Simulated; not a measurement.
# Angle-resolved view of the (110) face of zinc-blende GaP (30-atom slab), part 3 of 3

Aim: the bands that angle-resolved photoemission would see on the (110) face of zinc-blende GaP (30-atom slab), and the vacuum level.

DFT, PBEsol, plane-wave PAW, scalar-relativistic; PAW set soft_1.

So far, gap on the k-mesh (eV): step 2 (relaxation) 0.982.

## 3. Layer-resolved bands, DOS and potential (continued)

Shapes are the site's partial DOS without matrix elements, which overweights lines from ligand s bands. The intensity by emission energy less the core level's binding energy, zero at the valence-band maximum; read off at these points; 7 of 10 lines; values in % of the unpolarised maximum:

```csv
emission energy less the core level's binding energy (eV),P K-beta,"P K-beta, E along x","P K-beta, E along y","P K-beta, E along z","P L2,3",Ga K-beta valence,"Ga K-beta valence, E along x"
-16.0,0.764,0.775,0.764,0.754,2.38,4.37,4.49
-15.0,1.54,1.56,1.54,1.52,6.75,6.26,6.45
-14.0,1.68,1.70,1.67,1.65,6.69,8.78,9.03
-13.0,1.39,1.40,1.38,1.38,8.93,13.6,13.9
-12.0,2.13,2.14,2.10,2.14,27.6,23.6,24.2
-11.0,3.49,3.51,3.46,3.49,60.3,37.4,38.6
-10.0,4.04,4.09,4.03,4.01,99.7,44.4,46.1
-9.0,3.57,3.68,3.54,3.50,37.2,33.6,35.4
-8.0,5.63,5.87,5.71,5.31,8.93,23.6,24.8
-7.0,18.5,19.5,19.0,16.9,6.73,25.6,26.5
-6.1,38.3,40.4,38.6,35.9,16.9,32.6,33.2
-6.0,37.6,39.7,37.7,35.3,17.0,33.2,33.8
-5.0,27.7,28.6,27.6,27.0,13.9,41.1,41.5
-4.0,43.6,44.2,44.0,42.8,10.7,64.9,65.6
-3.0,77.4,79.7,75.6,76.9,10.2,93.4,94.0
-2.0,98.9,99.8,97.1,99.8,7.42,97.8,98.8
-1.8,99.9,99.4,98.8,101,6.98,94.6,95.9
-1.7,99.2,97.9,98.6,101,6.52,92.4,94.0
-1.0,83.0,75.5,84.8,88.8,5.66,69.9,73.0
0.0,24.4,22.2,24.9,26.3,0.834,34.2,36.6
1.0,5.85,5.47,5.91,6.17,0.451,16.4,17.3
```

Sums over each group's atoms; left-over states aren't shared out by site. Site centres, by row:

```csv
group,element,shell,occupied states,centre of occupied part (eV),centre up to the window's top (eV)
layer 1,Ga,4s,1.149,-6.566,-3.405
layer 1,Ga,4p,1.593,-4.734,-1.061
layer 1,Ga,3d,9.99,-14.59,-14.58
layer 1,P,3s,1.499,-8.322,-7.093
layer 1,P,3p,3.65,-2.408,-1.171
layer 2,Ga,4s,1.057,-7.037,-3.522
layer 2,Ga,4p,1.871,-4.952,-2.23
layer 2,Ga,3d,9.989,-14.4,-14.4
layer 2,P,3s,1.339,-9.515,-7.038
layer 2,P,3p,3.719,-3.273,-2.254
layer 3,Ga,4s,1.062,-7.086,-3.59
layer 3,Ga,4p,1.867,-4.979,-2.254
layer 3,Ga,3d,9.989,-14.46,-14.45
layer 3,P,3s,1.342,-9.441,-6.839
layer 3,P,3p,3.716,-3.187,-2.154
middle,Ga,4s,1.061,-7.101,-3.65
middle,Ga,4p,1.863,-4.957,-2.176
middle,Ga,3d,9.989,-14.44,-14.43
middle,P,3s,1.33,-9.537,-6.897
middle,P,3p,3.713,-3.23,-2.222
other layers,Ga,4s,11.75,-7.051,-3.622
other layers,Ga,4p,20.24,-4.948,-2.071
other layers,Ga,3d,109.9,-14.45,-14.44
other layers,P,3s,14.81,-9.41,-6.918
other layers,P,3p,40.79,-3.165,-2.131
```

Shapes are the site's partial DOS without matrix elements, which overweights lines from ligand s bands. Emission peaks, by row:

```csv
line,energy (eV),height (%)
P K-beta,-6.161,38.62
P K-beta,-1.811,100
"P K-beta, E along x",-6.161,40.73
"P K-beta, E along x",-1.911,100.3
"P K-beta, E along y",-6.211,39.1
"P K-beta, E along y",-1.761,98.91
"P K-beta, E along z",-6.161,36.11
"P K-beta, E along z",-1.761,101.5
"P L2,3",-14.56,8.619
"P L2,3",-9.961,100
"P L2,3",-5.961,17.02
"P L2,3",-3.461,11.36
"P L2,3",-0.8112,6.33
Ga K-beta valence,-10.11,44.55
Ga K-beta valence,-2.361,100
"Ga K-beta valence, E along x",-10.06,46.17
"Ga K-beta valence, E along x",-2.311,100.6
"Ga K-beta valence, E along y",-10.11,44.49
"Ga K-beta valence, E along y",-2.411,100.3
"Ga K-beta valence, E along z",-10.11,43
"Ga K-beta valence, E along z",-2.361,99.04
Ga L3-N1,-10.56,39.95
Ga L3-N1,-6.211,100
```

The spectra weight each projected shell by its atomic cross section (Dirac–Hartree–Slater) and angular factor, for unpolarised light with the analyser at 60° from the beam. Broadening, on top of any smearing of the DOS itself: a Gaussian of 0.2 eV and a Lorentzian of 0.2 eV plus 0.08 times the binding energy (full widths), Fermi edge at 77 K. Each atom is damped by exp[−depth/(λ cos θ)], θ = 75° from the normal, λ from the universal curve. Curves are cut 10 eV under the photon energy, above any shell that the free atom's threshold puts out of reach, or at the lower edge of the window: 11.2 eV at 21.2 eV, 16.7 eV at 150 eV, 16.7 eV at 1486.7 eV and 16.7 eV at 8047.8 eV. Dipole terms alone, which is rough above 3 keV; no background, satellites or final-state effects.

Share of each shell in the spectrum's area (%), by photon energy:

```csv
shell,21.2 eV,150 eV,1486.7 eV,8047.8 eV
Ga 4s,0.4,0.4,3.8,31.2
Ga 4p,27.7,0.2,2.3,5.9
Ga 3d,0.0,94.6,84.2,34.5
P 3s,4.4,1.4,6.3,25.5
P 3p,67.4,3.4,3.4,2.9
```

Cross sections used, in Mb an electron:

```csv
shell,21.2 eV,150 eV,1486.7 eV,8047.8 eV
Ga 4s,0.0091,0.022,5.8e-4,1.6e-5
Ga 4p,0.35,0.0076,2.1e-4,1.9e-6
Ga 3d,-,0.57,0.0015,2.2e-6
P 3s,0.075,0.054,7.5e-4,1.1e-5
P 3p,0.40,0.052,1.6e-4,4.8e-7
```

Regions along c: top from 31.2 to 38.3 Å, middle from 17.6 to 23.7 Å.

The largest force component on a free atom is 0.020 eV/Å, so the atoms are at rest for these settings too.

## 4. What came out

```json
{"ionisation potential": "5.30 eV", "electron affinity (Kohn–Sham)": "4.32 eV"}
```

**Reading.** The valence top of the (110) face of zinc-blende GaP (30-atom slab) lies 5.30 eV below the vacuum and the lowest empty level 4.32 eV. Only the strongest levels a point were stored, too few to count surface states. At 21.2 eV the valence spectrum has its highest listed peaks within 10.8 eV at 0.8 eV (P 3p), 1.7 eV (P 3p) and 6.1 eV (P 3p). At 1486.7 eV the valence spectrum has its highest listed peaks within 13 eV at 1.9 eV (mixed, P 3p leading), 6.2 eV (Ga 4s) and 10.1 eV (mixed, P 3s leading), and the deeper Ga 3d line at 14.5 eV is higher still (without the spin–orbit splitting that a measurement shows). The shell named is the one with most of the intensity, cross sections included, not always the one with most states there. In the main run, from 1486.7 eV towards hard X-rays the Ga 4s share grows by 27 points, as its cross section falls more slowly with photon energy than those of the shells it gains on. Semilocal functionals put filled localised shells such as Ga 3d too near the top of the filled states. The affinity uses the Kohn–Sham gap, which is too small, so the true affinity is lower and the true ionisation potential usually higher.

Run times and hardware (PBEsol, GaP, 30 atoms, cutoff 420 eV), all on 4 threads of Arm Neoverse V1, shared host:

| run | k-mesh | wall time |
| --- | --- | --- |
| relaxation of atoms | 6×4×1 | 5.2 min |
| SCF, states at listed k-points and DOS | 8×6×1 | 9.3 min |

[Logs are printed without paths, hosts, clocks, repeated set-up lines and the standing remarks that a program may print on its own settings, such as how far it seeks lower states.]

[Hosts, paths, dates, database ids (printed as entryN), source tags and the programs' standing remarks are cut or masked in the printed files.]

[Maps of the electrostatic potential energy from the program leave out the sawtooth potential of an applied field or a dipole correction, so their vacuum need not be flat; work functions include it.]
